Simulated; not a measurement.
## Stack of 1T-NiS2 under 2H-MoSSe, upper layer turned by 180° in a perpendicular field

Wanted: the out-of-plane response of the stack of 1T-NiS2 under 2H-MoSSe, upper layer turned by 180°. A positive field points along +c.

Calculated with an electronic-structure code; plane-wave DFT, PBE-D3(BJ), built-in PAW.

This is a report of a sequence of runs, with most program output left out.

## 1. The starting structure

The cell holds 6 atoms: 3 S, 1 Ni, 1 Se and 1 Mo. Cell: a = 3.300 Å, b = 3.300 Å, c = 47.980 Å, α = 90.0°, β = 90.0°, γ = 120.0°. Regions: layer 1: 1T-NiS2, 3 atoms (2 S and 1 Ni); layer 2: 2H-MoSSe, 3 atoms (1 Se, 1 Mo and 1 S). Vacuum lies along c.

## 2. Relaxing the slab

The starting cell is a guess, so the in-plane lattice and the atoms are relaxed first, with the slab cut off from its images along the normal.

input.yaml

```yaml
crystal:
  lattice:
    - [3.3, 0.0, 0.0]
    - [-1.65, 2.8578838325, 0.0]
    - [0.0, 0.0, 47.9804841168]
  atoms:
    - { symbol: S, position: [0.6666666667, 0.3333333333, 0.4116256925] }
    - { symbol: Ni, position: [0.0, 0.0, 0.4328573742] }
    - { symbol: S, position: [0.3333333333, 0.6666666667, 0.454089056] }
    - { symbol: Se, position: [0.0, 0.0, 0.517656568] }
    - { symbol: Mo, position: [0.3333333333, 0.6666666667, 0.5553474229] }
    - { symbol: S, position: [0.0, 0.0, 0.5883743075] }
  periodic: [true, true, false]
kpoints:
  mp_grid: { grid: [12, 12, 1] }
hamiltonian:
  xc: pbe
  dispersion: d3bj
scf:
  occupations: { method: fermi_dirac, width: 0.05 }
  convergence: { dr2_threshold: 1.0e-09 }
relax:
  f_tol: 0.004
  max_steps: 90
  cell: {}
output:
  write_potential: true
  write_density: true
  volumetric_format: npy
```

On the command line:

```sh
$ dft run input.yaml --threads 2 --pin off --max-ram 4096MiB --backend cpu --events-out ev --progress --plain --runs-dir out
```

Elapsed: 3.3 min, on 2 threads of Arm Neoverse V1, shared host; peak memory 0.81 GiB.

This run has no spin polarisation, although Ni can carry a moment.

The steps of the relaxation:

```csv
step,energy less that of the first step (eV),largest force component (eV/Å),volume (Å³)
1,0.0000,2.3900,452.50
2,-0.3199,2.7402,444.63
3,-0.5471,0.3858,433.66
4,-0.5610,0.1432,440.94
5,-0.5697,0.0953,443.40
6,-0.5711,0.0070,441.49
7,-0.5711,0.0003,441.44
8*,-0.5708,0.0005,441.44
```

Relaxation steps marked * repeat the geometry before them on a plane-wave basis chosen anew for their cell, so energy and pressure can jump there.

The run keeps the 6 symmetry operations that it works with, so distortions that break them were not tested.

```csv
cell as run,before,after,change
a (Å),3.300,3.259,-1.2 %
b (Å),3.300,3.259,-1.2 %
```

The atoms that moved most (Å, along periodic axes as changes of fractional coordinates times the final cell, across vacuum about the mean position):

```csv
atom,dx,dy,dz,length
S3,0.000,0.000,0.191,0.191
S1,0.000,0.000,-0.182,0.182
Se4,0.000,0.000,0.092,0.092
S6,0.000,0.000,-0.088,0.088
Mo5,0.000,0.000,-0.021,0.021
Ni2,0.000,0.000,0.008,0.008
```

Final coordinates:

```xyz
6
Lattice="3.2594 0.0000 0.0000 -1.6297 2.8227 0.0000 0.0000 0.0000 47.9805" Properties=species:S:1:pos:R:3
S     1.6297    0.9409   19.5679
Ni    0.0000    0.0000   20.7769
S     0.0000    1.8818   21.9787
Se    0.0000    0.0000   24.9292
Mo    0.0000    1.8818   26.6245
S     0.0000    0.0000   28.1427
```

Numbers from this step:

| Property | Result |
| --- | --- |
| energy at zero smearing | -18975.9936 eV |

The lattice constant a goes from 3.300 to 3.259 Å.

## 3. Atoms held, field 0, start network

A sawtooth potential applies the field, turning back in the middle of the vacuum. With the dipole correction the typed value is the field outside the slab. The induced dipole is small, so the SCF threshold is tight.

The cell differs from the one that the last finished run ended in (c 47.980 → 26.575 Å).

input.yaml

```yaml
crystal:
  lattice:
    - [3.2593862457, 0.0, 0.0]
    - [-1.6296931228, 2.8227112895, 0.0]
    - [0.0, 0.0, 26.5748297489]
  atoms:
    - { symbol: S, position: [0.6666666667, 0.3333333333, 0.3386663277] }
    - { symbol: Ni, position: [0.0, 0.0, 0.3841604016] }
    - { symbol: S, position: [0.3333333333, 0.6666666667, 0.4293821828] }
    - { symbol: Se, position: [0.0, 0.0, 0.540409108] }
    - { symbol: Mo, position: [0.3333333333, 0.6666666667, 0.6042015947] }
    - { symbol: S, position: [0.0, 0.0, 0.6613336723] }
kpoints:
  mp_grid: { grid: [18, 18, 1] }
  band_path:
    path: [[0, 0, 0], [0.5, 0, 0], [0.33333333, 0.33333333, 0], [0, 0, 0]]
    npoints: 16
hamiltonian:
  xc: pbe
  dispersion: d3bj
scf:
  occupations: { method: fermi_dirac, width: 0.02585 }
  convergence: { dr2_threshold: 1.0e-10 }
efield:
  axis: 3
  dipole_correction: true
  ramp_position: 0.97
  ramp_width: 0.06
  amplitude: 0
output:
  dos: { projected: true, e_range: [-6, 5] }
  write_potential: true
  write_density: true
  volumetric_format: npy
  elf: true
```

Run time: 45 s. Hardware: 2 threads; peak memory 0.73 GiB; 89 s of CPU time.

Numbers from this step:

| Quantity | Value |
| --- | --- |
| energy at zero smearing | -18975.9957 eV |
| dipole along the normal | -0.01961 e·Å |
| gap along the path | 0.1101 eV |
| smallest direct gap along the path | 0.6527 eV |
| step between the vacuum levels | 0.3856 eV |
| ionisation energy, upper face | 5.791 eV |
| electron affinity, upper face | 5.681 eV |
| ionisation energy, lower face | 5.405 eV |
| gap, the smaller of path and mesh | 0.1101 eV |

Running mean over a fixed 2.5 Å (it still follows the layers) of the planar mean; the ramp of the sawtooth is left out. The electron's electrostatic potential energy less the Fermi level by z:

```csv
z (Å),electron's electrostatic potential energy less the Fermi level (eV)
4,5.35
5,5.35
6,5.32
7,4.71
8,0.318
9,-5.69
10,-9.48
11,-8.12
12,-2.34
13,0.113
14,-2.19
15,-8.40
16,-10.4
17,-9.51
18,-2.10
19,3.01
20,5.58
21,5.73
22,5.74
23,5.74
```

The density of states has structure finer than the step of the table below, so its rows give means over 0.25 eV, whole bins alone (the curve runs from -6 to 2.05 eV). Peaks (eV: height): -5.310: 16.1, -4.650: 12.9, -4.290: 30.2, -3.990: 18.4, -3.300: 14.3, -1.970: 12.9, 1.750: 18.2.

Density of states against energy, zero at the Fermi level of the run, which the smearing sets inside the gap; means over each step:

energy (eV), density of states (states/eV a cell) and a bar:
```
    -5.75        4.7 ###############
    -5.50        5.2 ################
    -5.25        6.6 #####################
    -5.00        5.4 #################
    -4.75        5.3 #################
    -4.50        4.2 #############
    -4.25        6.5 #####################
    -4.00        7.1 #######################
    -3.75        4.5 ##############
    -3.50        4.1 ############
    -3.25        8.0 ##########################
    -3.00        4.8 ###############
    -2.75        4.8 ###############
    -2.50        8.0 ##########################
    -2.25        5.3 ################
    -2.00        9.2 ##############################
    -1.75        6.5 #####################
    -1.50        5.0 ################
    -1.25        3.2 #########
    -1.00        4.9 ###############
    -0.75        4.6 ##############
    -0.50        2.8 ########
    -0.25        0.8 #
     0.00        0.5 
     0.25        2.3 ######
     0.50        3.1 #########
     0.75        3.0 #########
     1.00        3.8 ###########
     1.25        2.9 ########
     1.50        1.5 ###
     1.75        5.8 ##################
```

Projected DOS per atom over height of the atomic layer and energy from the Fermi level. Layers: S Ni S Se Mo S from below.

Ten even steps from '0' (0.01 states/eV) to '9' (4.61 states/eV), each cell a mean:
```
000271
000020
211000
222000
111000
000000
000000
101031
111031
121110
141221
151322
191011
020011
141233
021011
121223
241101
151001
111122
222211
112100
```
Columns: height of the atomic layer (Å) from 9 to 17.6 (not evenly spaced); rows upwards: energy from the Fermi level (eV) from -5.96 to 2.05.

Electronic bands along the path, in eV, zero at the Fermi level of the run, which the smearing sets inside the gap:

```csv
point,band 30,band 31,band 32,band 33,band 34,band 35,band 36,band 37
Γ,-0.82,-0.23,-0.23,-0.06,1.64,1.64,2.49,2.49
halfway,-1.46,-1.05,-1.03,-0.91,0.31,1.34,1.88,2.02
M,-2.24,-2.08,-1.11,-0.91,0.96,1.31,1.74,2.18
halfway,-2.17,-1.99,-1.81,-0.58,0.48,0.83,1.65,2.46
K,-2.32,-1.84,-1.83,-0.35,0.38,0.38,1.22,2.58
halfway,-1.68,-1.35,-0.94,-0.84,0.42,0.79,1.62,2.09
Γ,-0.82,-0.23,-0.23,-0.06,1.64,1.64,2.49,2.49
```

Electrostatic potential energy in the ca plane at fractional y = 1.000, with atoms of Ni and Se and S within 0.2 Å of it. With pseudopotentials it is smooth inside the atoms' cores, unlike the true potential.

Ten even steps from '0' (-37 eV) to '9' (7 eV), each cell a mean:
```
99999999999971000689999855654788830104899999
99999999999986325889999974446888874247999999
99999999998888888888999998778776788889999999
99999999998778888777899999988755688999999999
99999999998778888778899999888765688999999999
99999999999887667888999986567877777678999999
99999999999984002789999854544788851026999999
99999999999971000589999846764688820203899999
```
Columns run along c (16.0 Å, from fractional 0.18 to 0.79 of the cell; values clipped at the 3rd and 97th percentile), rows up along a (3.3 Å). Atoms in or near the plane, at fractional coordinates: Ni at (0.38, 0.00), Se at (0.54, 0.00), S at (0.66, 0.00).

ELF in the ca plane at fractional y = 1.000, with atoms of Ni and Se and S within 0.2 Å of it. It is the smooth field of the valence electrons, not physical close to the nuclei.

Values, 5 rows by 16 columns, each cell a mean:
```
0.03 0.18 0.27 0.32 0.20 0.16 0.80 0.56 0.42 0.54 0.58 0.88 0.41 0.03 0.00 0.00
0.25 0.60 0.41 0.31 0.62 0.20 0.47 0.60 0.27 0.31 0.63 0.45 0.09 0.00 0.00 0.00
0.41 0.74 0.52 0.40 0.74 0.31 0.13 0.28 0.22 0.21 0.24 0.08 0.01 0.00 0.00 0.00
0.16 0.47 0.33 0.27 0.49 0.15 0.63 0.70 0.32 0.40 0.76 0.65 0.18 0.01 0.00 0.00
0.02 0.12 0.30 0.40 0.14 0.19 0.80 0.43 0.42 0.54 0.41 0.91 0.47 0.04 0.00 0.00
```
Columns run along c (16.0 Å, from fractional 0.27 to 0.87 of the cell), rows up along a (3.3 Å). Atoms in or near the plane, at fractional coordinates: Ni at (0.38, 0.00), Se at (0.54, 0.00), S at (0.66, 0.00).

Valence density in the ca plane at fractional y = 1.000, with atoms of Ni and Se and S within 0.2 Å of it. It is the smooth field of the valence electrons, not physical close to the nuclei.

Values in e/Å³, 5 rows by 16 columns, each cell a mean:
```
 0  0  0  0  0  0  0  0 11  2  0  0  7  3  0  1
 0  0  0  0  0  0  0  0  0  0  0  0  0  0  0  0
 0  0  0  0  0  0  0  0  0  0  0  0  0  0  1  0
 0  0  0  0  0  0  0  0  1  0  0  0  1  1  0  1
 0  0  0  0  0  0  0  0 20  3  0  0 12  5  0  1
```
Columns run along c (16.0 Å, from fractional 0.06 to 0.66 of the cell), rows up along a (3.3 Å). Atoms in or near the plane, at fractional coordinates: Ni at (0.38, 0.00), Se at (0.54, 0.00), S at (0.66, 0.00).

The gap is 0.11 eV, with the valence edge 5.79 eV and the conduction edge 5.68 eV under the upper vacuum level.

## 4. Single point, field 0.1 V/Å

input.yaml, as its differences from that of step 3:

```diff
@@ -26,7 +26,6 @@
   dipole_correction: true
-  ramp_position: 0.97
-  ramp_width: 0.06
-  amplitude: 0
+  ramp_position: 0.953
+  ramp_width: 0.0941
+  amplitude: 0.1
 output:
-  dos: { projected: true, e_range: [-6, 5] }
   write_potential: true
@@ -34,2 +33 @@
   volumetric_format: npy
-  elf: true
```

Elapsed: 45 s, on 2 threads; peak memory 0.72 GiB.

The dipole is 0.0331 e·Å, 0.0527 e·Å from its value without field, and the gap 0.083 eV.

## 5. Single point, field -0.1 V/Å

input.yaml, as its differences from that of step 4:

```diff
@@ -28,3 +28,3 @@
   ramp_width: 0.0941
-  amplitude: 0.1
+  amplitude: -0.1
 output:
```

It took 48 s on 2 threads; peak memory 0.71 GiB; 95 s of CPU time.

The dipole is -0.0720 e·Å, -0.0524 e·Å from its value without field, and the gap 0.140 eV.

## 6. Response, atoms held

This step: plane-wave DFT, PBE-D3(BJ), built-in PAW; response to a field along the normal, atoms held.

The dipoles give the slope, and the difference of two potentials shows where the field is screened.

Numbers from this step:

- equivalent conductor thickness p/(ε₀AE): 10.33 Å
- distance between the outer atoms: 8.575 Å

Dipole of the cell against applied field:

```csv
applied field (V/Å),dipole of the cell (e·Å)
-0.1000,-0.0720
0.0000,-0.0196
0.1000,0.0331
```

Local field over the applied field, running mean. From the potentials at -0.1 and 0.1 V/Å; running mean over 2.8 Å. The local field over applied field by z:

z (Å), local field over applied field and a bar:
```
        5      0.995 ##############################
        6      0.961 #############################
        7      0.793 ########################
        8      0.477 ##############
        9      0.168 ####
       10      0.022 
       11      0.029 
       12      0.082 ##
       13      0.098 ##
       14      0.068 #
       15      0.034 
       16      0.028 
       17      0.087 ##
       18      0.310 #########
       19      0.633 ###################
       20      0.897 ###########################
       21      0.985 ##############################
       22      0.998 ##############################
```

The induced electron density oscillates, so the rows of the table below give means over windows of 1 Å about each position, cut where the curve ends. Its maxima inside the range that stand out by 2 % of the span (Å: e/Å³ per V/Å): 8.0: 0.00359, 10.6: 5.5e-5, 13.4: 7.2e-4, 15.6: 1.8e-4, 16.5: 6.1e-4, 17.7: -7.5e-4. Its minima: 9.7: -1.5e-4, 12.1: -7.7e-4, 15.2: -4.2e-4, 16.1: -4.2e-4, 17.4: -0.00101, 18.6: -0.00362.

Electrons, planar mean, per unit field. The induced electron density by z; means over each step:

z (Å), induced electron density (e/Å³ per V/Å) and a bar from the least value:
```
        5    0.00002 ##############
        6    0.00018 ##############
        7    0.00117 ####################
        8    0.00309 ##############################
        9    0.00109 ###################
       10   -0.00003 #############
       11   -0.00021 ############
       12   -0.00059 ##########
       13    0.00028 ###############
       14    0.00043 ################
       15   -0.00009 #############
       16    0.00001 #############
       17   -0.00033 ############
       18   -0.00193 ###
       19   -0.00251 
       20   -0.00050 ###########
       21   -0.00006 #############
       22   -0.00001 #############
```

The smaller of the gaps on the path and on the k-mesh, counted as 0 under 0.03 eV. The gap by applied field:

```csv
applied field (V/Å),gap (eV)
-0.1000,0.140
0.0000,0.110
0.1000,0.0832
```

By hand: between -0.1 and 0.1 V/Å the dipole changes by 0.1051 e·Å, a slope of 0.5254 e·Å²/V. A perfect conductor of thickness t has p = ε₀AEt, so t = 180.95 × 0.5254 / 9.200 = 10.33 Å (e/ε₀ = 180.95 V·Å, A in Å²).

The induced dipole is that of a conductor 10.33 Å thick.

## 7. Results

| Property | Result |
| --- | --- |
| gap without field | 0.110 eV |
| ionisation energy, upper face | 5.79 eV |
| electron affinity, upper face | 5.68 eV |
| step between the vacuum levels | 0.386 eV |
| equivalent conductor thickness, atoms held | 10.3 Å |

The induced dipole equals that of a perfect conductor 10.33 Å thick, while the outer atoms lie 8.57 Å apart; an out-of-plane ε follows only once a thickness t is chosen, by 1 − 1/ε = 10.33 Å / t. The two faces differ: the vacuum level above lies 0.39 eV higher than the one below. The gap goes from 0.11 eV to 0.14 eV at -0.1 V/Å. Semilocal functionals give gaps that are too small, and excitons are not included. The main runs have no spin polarisation; a magnetic state could lie lower and would change these results. Spin-orbit coupling is left out, which matters for the bands of elements this heavy.

[Logs are printed without paths, hosts, clocks, repeated set-up lines and the standing remarks that a program may print on its own settings, such as how far it seeks lower states.]

[Hosts, paths, dates, database ids (printed as entryN), source tags and the programs' standing remarks are cut or masked in the printed files.]

[Maps of the electrostatic potential energy from the program leave out the sawtooth potential of an applied field or a dipole correction, so their vacuum need not be flat; planar profiles and work functions include it.]

[The density of states shown here was stored with 400 of the rows of the run's finer table, so its peaks can read low, often by over a quarter, or be missed, and its means over a window can be off by a tenth or more.]
